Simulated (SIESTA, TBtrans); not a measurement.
# Green-function transport: 1,7-heptanedithiolate between adatoms on two Au(111) faces, 3 x 3 cell

Aim: how much does the transmission of 1,7-heptanedithiolate between adatoms on two Au(111) faces, 3 x 3 cell hang on the level of theory, and what does each level cost? The current runs along the third cell vector; the first and last atoms are layers of the leads.

Calculated with SIESTA 5.4.2 and TBtrans 5.4.2; PBE, numerical atomic orbitals (DZP), PseudoDojo norm-conserving files converted to PSML; other levels are named step by step, in the first sound run; inputs show where later runs differ.

### Step 1. The starting structure

The cell holds 97 atoms: 74 Au, 2 S, 14 H and 7 C. Cell: a = 8.846 Å, b = 8.846 Å, c = 34.407 Å, α = 90.0°, β = 90.0°, γ = 60.0°. Regions: left electrode layer, 27 atoms (27 Au); scattering region, 43 atoms (20 Au, 2 S, 14 H and 7 C); right electrode layer, 27 atoms (27 Au). The structure's axis is c.

### Step 2. One principal layer of the lead

The half-infinite leads enter through self-energies, which come from the Hamiltonian of one bulk principal layer. This run also gives the lead's Fermi level, to which the junction is matched.

ELEC.fdf reads:

```
SystemLabel ELEC
NumberOfAtoms 27
NumberOfSpecies 4
%block ChemicalSpeciesLabel
  1 79 Au
  2 16 S
  3 1 H
  4 6 C
%endblock ChemicalSpeciesLabel
LatticeConstant 1.0 Ang
%block LatticeVectors
  8.845906 0.000000 0.000000
  4.422953 7.660779 0.000000
  0.000000 0.000000 7.222652
%endblock LatticeVectors
AtomicCoordinatesFormat Ang
%block AtomicCoordinatesAndAtomicSpecies
  0.000000 0.000000 1.203775 1
  1.474318 2.553593 1.203775 1
  2.948635 5.107186 1.203775 1
  2.948635 0.000000 1.203775 1
  4.422953 2.553593 1.203775 1
  5.897271 5.107186 1.203775 1
  5.897271 0.000000 1.203775 1
  7.371588 2.553593 1.203775 1
  8.845906 5.107186 1.203775 1
  1.474318 0.851198 3.611326 1
  2.948635 3.404791 3.611326 1
  4.422953 5.958384 3.611326 1
  4.422953 0.851198 3.611326 1
  5.897271 3.404791 3.611326 1
  7.371588 5.958384 3.611326 1
  7.371588 0.851198 3.611326 1
  8.845906 3.404791 3.611326 1
  10.320223 5.958384 3.611326 1
  2.948635 1.702395 6.018877 1
  4.422953 4.255988 6.018877 1
  5.897271 6.809581 6.018877 1
  5.897271 1.702395 6.018877 1
  7.371588 4.255988 6.018877 1
  8.845906 6.809581 6.018877 1
  8.845906 1.702395 6.018877 1
  10.320223 4.255988 6.018877 1
  11.794541 6.809581 6.018877 1
%endblock AtomicCoordinatesAndAtomicSpecies
XC.Functional GGA
XC.Authors PBE
PAO.BasisSize DZP
PAO.EnergyShift 0.01 Ry
PAO.SplitNorm 0.15
Mesh.Cutoff 300 Ry
ElectronicTemperature 300 K
Spin non-polarized
MaxSCFIterations 200
SCF.MustConverge true
SCF.DM.Tolerance 0.0001
SCF.H.Tolerance 0.001 eV
SCF.Mixer.Method Pulay
SCF.Mixer.Weight 0.05
SCF.Mixer.History 10
WriteMullikenPop 1
%block kgrid.MonkhorstPack
  4 0 0 0.0
  0 4 0 0.0
  0 0 14 0.0
%endblock kgrid.MonkhorstPack
Diag.ParallelOverK true
TS.HS.Save true
TS.DE.Save true
```

On the command line:

```sh
$ OMP_NUM_THREADS=1 mpirun -n 4 siesta ELEC.fdf > dzp.lead.out
```

The program printed:

```text
[set-up: chosen lines alone; mixer, timer, moment and ruler lines and repeats of a warning are left out throughout]
                           *  WELCOME TO SIESTA  *
reinit: Reading from file ELEC.fdf
reinit: System Label: ELEC
Semicore shell(s) with  8 electrons included in the valence for Au
%block PAO.Basis                 # Define Basis set
# WARNING: This information might be incomplete!
Au                    5                    # Species label, number of l-shells
 n=5   0   1                         # n, l, Nzeta
   2.437
   1.000
 n=6   0   2                         # n, l, Nzeta
   6.130      4.444
   1.000      1.000
 n=5   1   1                         # n, l, Nzeta
   2.867
   1.000
 n=6   1   1                         # n, l, Nzeta
   6.130
   1.000
 n=5   2   2                         # n, l, Nzeta
   4.668      3.122
   1.000      1.000
S                     2                    # Species label, number of l-shells
 n=3   0   2                         # n, l, Nzeta
   4.449      3.085
   1.000      1.000
 n=3   1   2 P   1                   # n, l, Nzeta, Polarization, NzetaPol
   5.501      3.851
   1.000      1.000
H                     1                    # Species label, number of l-shells
 n=1   0   2 P   1                   # n, l, Nzeta, Polarization, NzetaPol
   5.233      3.529
   1.000      1.000
C                     2                    # Species label, number of l-shells
 n=2   0   2                         # n, l, Nzeta
   4.484      3.048
   1.000      1.000
 n=2   1   2 P   1                   # n, l, Nzeta, Polarization, NzetaPol
   5.436      3.692
   1.000      1.000
%endblock PAO.Basis
siesta: System type = bulk
initatomlists: Number of atoms, orbitals, and projectors:     27   513   675
redata: Spin configuration                          = none
redata: Mesh Cutoff                                 =   300.0000 Ry
redata: Max. number of SCF Iter                     =      200
Total number of electrons:   513.000000
siesta: k-grid: Number of k-points = 124
Attempting to read DM from file... Failed...
InitMesh: MESH = 80 x 80 x 80 = 512000
InitMesh: Mesh cutoff (required, used) =   300.000   301.395 Ry
[...]
iscf     Eharris(eV)        E_KS(eV)     FreeEng(eV)     dDmax    Ef(eV) dHmax(eV)
   scf:    1  -108627.005085  -108759.407909  -108759.448964  1.796324  0.653290 11.994354
   scf:    2  -108798.777836  -108779.452378  -108779.488144  0.102115  0.378191 10.612743
   scf:    3  -108880.735139  -108849.945371  -108849.964465  0.660068 -1.448376  0.142286
   scf:    4  -108849.634711  -108849.823436  -108849.842462  0.023311 -1.532359  0.323848
   scf:    5  -108850.010333  -108849.955960  -108849.975327  0.023031 -1.576852  0.017772
   scf:    6  -108849.952146  -108849.954260  -108849.973635  0.001947 -1.564589  0.047842
   scf:    7  -108849.957882  -108849.956253  -108849.975537  0.001714 -1.565677  0.022636
   scf:    8  -108849.956871  -108849.956821  -108849.976017  0.002045 -1.568206  0.010495
mix: Pulay -- inversion failed, > SVD [rank/size] 3 / 7
   scf:    9  -108849.956893  -108849.956868  -108849.976076  0.000442 -1.566187  0.001778
   scf:   10  -108849.956864  -108849.956866  -108849.976079  0.000090 -1.566223  0.000473
SCF Convergence by DM+H criterion
max |DM_out - DM_in|         :     0.0000899296
max |H_out - H_in|      (eV) :     0.0004730189
SCF cycle converged after 10 iterations
[...]
siesta: E_KS(eV) =          -108849.9569
[...]
Max    0.017453    constrained
[...]
siesta: Final energy (eV):
siesta:  Band Struct. =  -16898.982549
siesta:       Kinetic =   31191.780470
siesta:       Hartree =   19979.681488
siesta:         Edftu =       0.000000
siesta:       Eso     =       0.000000
siesta:    Ext. field =       0.000000
siesta:         Exch. =  -18010.371969
siesta:         Corr. =   -1113.691169
siesta:     Bulk bias =       0.000000
siesta:   Exch.-corr. =  -19124.063138
siesta:  Ion-electron =  -74327.798215
siesta:       Ion-ion =  -66569.557471
siesta:       Ekinion =       0.000000
siesta: D3 dispersion =       0.000000
siesta:         Total = -108849.956866
siesta:         Fermi =      -1.566223
[...]
WARNING: BASIS_ENTHALPY and BASIS_HARRIS_ENTHALPY files are deprecated. They will be removed in future releases.
[...]
Mulliken Atomic Populations:
Atom #   charge [q] valence [e]  Species
     1    -0.000243   19.000243  Au
     2     0.000006   18.999994  Au
     3     0.000006   18.999994  Au
     4     0.000006   18.999994  Au
     5     0.000020   18.999980  Au
     6     0.000006   18.999994  Au
     7     0.000006   18.999994  Au
     8     0.000006   18.999994  Au
     9    -0.000070   19.000070  Au
    10     0.000094   18.999906  Au
    11     0.000011   18.999989  Au
    12     0.000094   18.999906  Au
    13     0.000011   18.999989  Au
    14     0.000011   18.999989  Au
    15     0.000065   18.999935  Au
    16     0.000094   18.999906  Au
    17     0.000065   18.999935  Au
    18     0.000065   18.999935  Au
    19    -0.000007   19.000007  Au
    20    -0.000007   19.000007  Au
    21    -0.000100   19.000100  Au
    22    -0.000007   19.000007  Au
    23     0.000023   18.999977  Au
    24     0.000023   18.999977  Au
    25    -0.000100   19.000100  Au
    26     0.000022   18.999978  Au
    27    -0.000100   19.000100  Au
--------------------
 Total     0.000000
[...]
Job completed
Job completed
```

The job ended after 2.9 min (4 MPI ranks of Arm Neoverse V1, shared host; peak memory 1.1 GiB).

This step gave:

```yaml
free_energy: -108849.9761 eV
fermi_energy: -1.566 eV
orbitals: 513
largest_coupling_past_the_next_principal_layer: 0 eV
```

SIESTA lists orbital radii in bohr. The longest on the lead's atoms, 6.13 bohr, is 3.24 Å, so two such orbitals overlap up to 6.49 Å; the nearest atoms of layers two apart are 9.78 Å apart. The projectors of the pseudopotentials let the Hamiltonian reach a little farther than the overlap.

A principal layer may touch only the next one. The stored Hamiltonian has no element past the next layer.

### Step 3. The junction at zero bias, case PBE, DZP

This step: PBE, numerical atomic orbitals (DZP), PseudoDojo norm-conserving files converted to PSML; periodic run of the junction (SIESTA 5.4.2).

The junction runs as a periodic cell, and its Hamiltonian is saved for the transmission.

DEV.fdf reads:

```
SystemLabel DEV
NumberOfAtoms 97
NumberOfSpecies 4
%block ChemicalSpeciesLabel
  1 79 Au
  2 16 S
  3 1 H
  4 6 C
%endblock ChemicalSpeciesLabel
LatticeConstant 1.0 Ang
%block LatticeVectors
  8.845906 0.000000 0.000000
  4.422953 7.660779 0.000000
  0.000000 0.000000 34.406911
%endblock LatticeVectors
AtomicCoordinatesFormat Ang
%block AtomicCoordinatesAndAtomicSpecies
  0.000000 0.000000 1.203775 1
  1.474318 2.553593 1.203775 1
  2.948635 5.107186 1.203775 1
  2.948635 0.000000 1.203775 1
  4.422953 2.553593 1.203775 1
  5.897271 5.107186 1.203775 1
  5.897271 0.000000 1.203775 1
  7.371588 2.553593 1.203775 1
  8.845906 5.107186 1.203775 1
  1.474318 0.851198 3.611326 1
  2.948635 3.404791 3.611326 1
  4.422953 5.958384 3.611326 1
  4.422953 0.851198 3.611326 1
  5.897271 3.404791 3.611326 1
  7.371588 5.958384 3.611326 1
  7.371588 0.851198 3.611326 1
  8.845906 3.404791 3.611326 1
  10.320223 5.958384 3.611326 1
  2.948635 1.702395 6.018877 1
  4.422953 4.255988 6.018877 1
  5.897271 6.809581 6.018877 1
  5.897271 1.702395 6.018877 1
  7.371588 4.255988 6.018877 1
  8.845906 6.809581 6.018877 1
  8.845906 1.702395 6.018877 1
  10.320223 4.255988 6.018877 1
  11.794541 6.809581 6.018877 1
  4.422953 2.553593 8.185672 1
  3.614400 0.980635 9.733060 2
  5.553492 0.172668 10.890907 3
[... 61 atom lines left out ...]
  5.897271 1.702395 33.203136 1
  7.371588 4.255988 33.203136 1
  8.845906 6.809581 33.203136 1
  8.845906 1.702395 33.203136 1
  10.320223 4.255988 33.203136 1
  11.794541 6.809581 33.203136 1
%endblock AtomicCoordinatesAndAtomicSpecies
XC.Functional GGA
XC.Authors PBE
PAO.BasisSize DZP
PAO.EnergyShift 0.01 Ry
PAO.SplitNorm 0.15
Mesh.Cutoff 300 Ry
ElectronicTemperature 300 K
Spin non-polarized
MaxSCFIterations 200
SCF.MustConverge true
SCF.DM.Tolerance 0.0001
SCF.H.Tolerance 0.001 eV
SCF.Mixer.Method Pulay
SCF.Mixer.Weight 0.05
SCF.Mixer.History 10
WriteMullikenPop 1
%block kgrid.MonkhorstPack
  4 0 0 0.0
  0 4 0 0.0
  0 0 2 0.0
%endblock kgrid.MonkhorstPack
%block TS.Elecs
  Left
  Right
%endblock TS.Elecs
%block TS.Elec.Left
  HS ELEC.TSHS
  chemical-potential Left
  semi-inf-direction -A3
  electrode-position 1
  bulk false
  Eta 0.0001 eV
  Out-of-core true
  tbt.Out-of-core false
%endblock TS.Elec.Left
%block TS.Elec.Right
  HS ELEC.TSHS
  chemical-potential Right
  semi-inf-direction +A3
  electrode-position end -1
  bulk false
  Eta 0.0001 eV
  Out-of-core true
  tbt.Out-of-core false
%endblock TS.Elec.Right
%block TS.ChemPots
  Left
  Right
%endblock TS.ChemPots
%block TS.ChemPot.Left
  mu V/2
  contour.eq
    begin
      C-Left
      T-Left
    end
%endblock TS.ChemPot.Left
%block TS.Contour.C-Left
  part circle
  from -130.0 eV + V/2 to -10 kT + V/2
  points 40
  method g-legendre
%endblock TS.Contour.C-Left
%block TS.Contour.T-Left
  part tail
  from prev to inf
  points 10
  method g-fermi
%endblock TS.Contour.T-Left
%block TS.ChemPot.Right
  mu -V/2
  contour.eq
    begin
      C-Right
      T-Right
    end
%endblock TS.ChemPot.Right
%block TS.Contour.C-Right
  part circle
  from -130.0 eV - V/2 to -10 kT - V/2
  points 40
  method g-legendre
%endblock TS.Contour.C-Right
%block TS.Contour.T-Right
  part tail
  from prev to inf
  points 10
  method g-fermi
%endblock TS.Contour.T-Right
TS.Elecs.Neglect.Principal true
TS.Contours.Eq.Pole 2.5 eV
%block TS.Contours.nEq
  neq
%endblock TS.Contours.nEq
%block TS.Contour.nEq.neq
  part line
  from -|V|/2 - 5 kT to |V|/2 + 5 kT
  delta 0.02 eV
  method mid-rule
%endblock TS.Contour.nEq.neq
SaveElectrostaticPotential true
DM.UseSaveDM true
SolutionMethod diagon
TS.HS.Save true
```

On the command line:

```sh
$ OMP_NUM_THREADS=1 mpirun -n 4 siesta DEV.fdf > dzp.scf0.out
```

The program printed:

```text
[set-up: chosen lines alone; mixer, timer, moment and ruler lines and repeats of a warning are left out throughout]
                           *  WELCOME TO SIESTA  *
reinit: Reading from file DEV.fdf
reinit: System Label: DEV
Semicore shell(s) with  8 electrons included in the valence for Au
# WARNING: This information might be incomplete!
siesta: System type = bulk
initatomlists: Number of atoms, orbitals, and projectors:     97  1593  2012
redata: Spin configuration                          = none
redata: Mesh Cutoff                                 =   300.0000 Ry
redata: Max. number of SCF Iter                     =      200
Total number of electrons:  1460.000000
siesta: k-grid: Number of k-points = 23
Attempting to read DM from file... Failed...
InitMesh: MESH = 80 x 80 x 360 = 2304000
InitMesh: Mesh cutoff (required, used) =   300.000   301.395 Ry
[...]
iscf     Eharris(eV)        E_KS(eV)     FreeEng(eV)     dDmax    Ef(eV) dHmax(eV)
   scf:    1  -298202.709598  -299547.640719  -299547.708144  1.925045  0.204744 72.092102
   scf:    2  -295801.926592  -298926.379342  -298926.480308  1.017070 -1.118262 96.929048
   scf:    3  -299332.539275  -300007.718768  -300007.797384  0.840523 -0.851357 41.798767
   scf:    4  -300256.247647  -300150.363235  -300150.466521  0.275263 -1.541786 20.429003
   scf:    5  -300028.372893  -300182.533612  -300182.606724  0.934536 -2.680690 31.058542
   scf:    6  -300265.195577  -300227.919871  -300227.983103  0.295398 -2.682704 21.395425
   scf:    7  -300286.654146  -300281.885683  -300281.953780  0.531658 -2.886751  5.427758
   scf:    8  -300281.603080  -300283.297986  -300283.356889  0.088190 -2.942695  5.317195
   scf:    9  -300281.106306  -300282.303637  -300282.361305  0.027399 -2.875296  6.165271
   scf:   10  -300283.124543  -300282.885144  -300282.942984  0.035770 -2.775263  6.483891
   scf:   11  -300286.638800  -300285.056386  -300285.114530  0.031243 -2.835990  3.979647
   scf:   12  -300286.602078  -300286.005872  -300286.066492  0.033290 -2.883093  1.673413
   scf:   13  -300282.092424  -300285.137810  -300285.204999  0.125302 -2.924753  3.669716
   scf:   14  -300286.656120  -300286.182220  -300286.245671  0.070470 -2.904918  0.965037
   scf:   15  -300286.029490  -300286.112048  -300286.176121  0.011286 -2.907351  1.379167
   scf:   16  -300285.413332  -300286.094328  -300286.154212  0.063764 -2.862552  1.518426
   scf:   17  -300286.296910  -300286.207402  -300286.268185  0.011818 -2.870370  0.945490
   scf:   18  -300286.308370  -300286.268968  -300286.330628  0.011832 -2.877553  0.406735
   scf:   19  -300286.250765  -300286.278536  -300286.341275  0.015898 -2.886043  0.283182
   scf:   20  -300286.286547  -300286.284727  -300286.347235  0.005062 -2.884439  0.034263
   scf:   21  -300286.284038  -300286.284463  -300286.347081  0.001183 -2.884911  0.074416
   scf:   22  -300286.285005  -300286.284951  -300286.347485  0.001691 -2.884171  0.010389
   scf:   23  -300286.284635  -300286.284860  -300286.347475  0.001065 -2.884411  0.034758
   scf:   24  -300286.283015  -300286.284504  -300286.346966  0.002603 -2.883218  0.088414
   scf:   25  -300286.284702  -300286.284987  -300286.347598  0.002319 -2.884636  0.011788
   scf:   26  -300286.284805  -300286.284908  -300286.347549  0.000431 -2.885012  0.029541
   scf:   27  -300286.285043  -300286.284990  -300286.347617  0.000501 -2.884983  0.010239
   scf:   28  -300286.285020  -300286.285008  -300286.347626  0.000207 -2.884915  0.000903
   scf:   29  -300286.285008  -300286.285008  -300286.347626  0.000017 -2.884941  0.000485
SCF Convergence by DM+H criterion
max |DM_out - DM_in|         :     0.0000166081
max |H_out - H_in|      (eV) :     0.0004849958
SCF cycle converged after 29 iterations
[...]
siesta: E_KS(eV) =          -300286.2850
[...]
Max    1.296188    constrained
[...]
[... cut ...]
[...]
siesta: Final energy (eV):
siesta:  Band Struct. =  -48533.528151
siesta:       Kinetic =   86723.006260
siesta:       Hartree = 1257284.981811
siesta:         Edftu =       0.000000
siesta:       Eso     =       0.000000
siesta:    Ext. field =       0.000000
siesta:         Exch. =  -50017.974346
siesta:         Corr. =   -3105.393662
siesta:     Bulk bias =       0.000000
siesta:   Exch.-corr. =  -53123.368008
siesta:  Ion-electron =-2611442.599394
siesta:       Ion-ion = 1020271.694322
siesta:       Ekinion =       0.000000
siesta: D3 dispersion =       0.000000
siesta:         Total = -300286.285008
siesta:         Fermi =      -2.884941
[...]
WARNING: BASIS_ENTHALPY and BASIS_HARRIS_ENTHALPY files are deprecated. They will be removed in future releases.
[...]
dhscf: Vacuum level (max, mean) =    1.823125    1.437333 eV
[...]
Job completed
Job completed
```

It took 53 min on 4 MPI ranks; peak memory 1.8 GiB.

Numbers from this step:

| Quantity | Value |
| --- | --- |
| free energy | -300286.3476 eV |
| Fermi energy | -2.885 eV |
| orbitals | 1593 |

This run is periodic; the leads' self-energies come in only at the next step. The largest force on an atom between the electrode layers is 1.3 eV/Å, so this geometry lies well off its minimum at this level.

(Continued in part 2 of 2.)

[Logs are printed without paths, hosts, clocks, repeated set-up lines and the standing remarks that a program may print on its own settings, such as how far it seeks lower states.]

[Hosts, paths, dates, database ids (printed as entryN), source tags and the programs' standing remarks are cut or masked in the printed files.]

[The hand estimate by Mott's formula is printed only where it lies within 25 % of the full integral.]
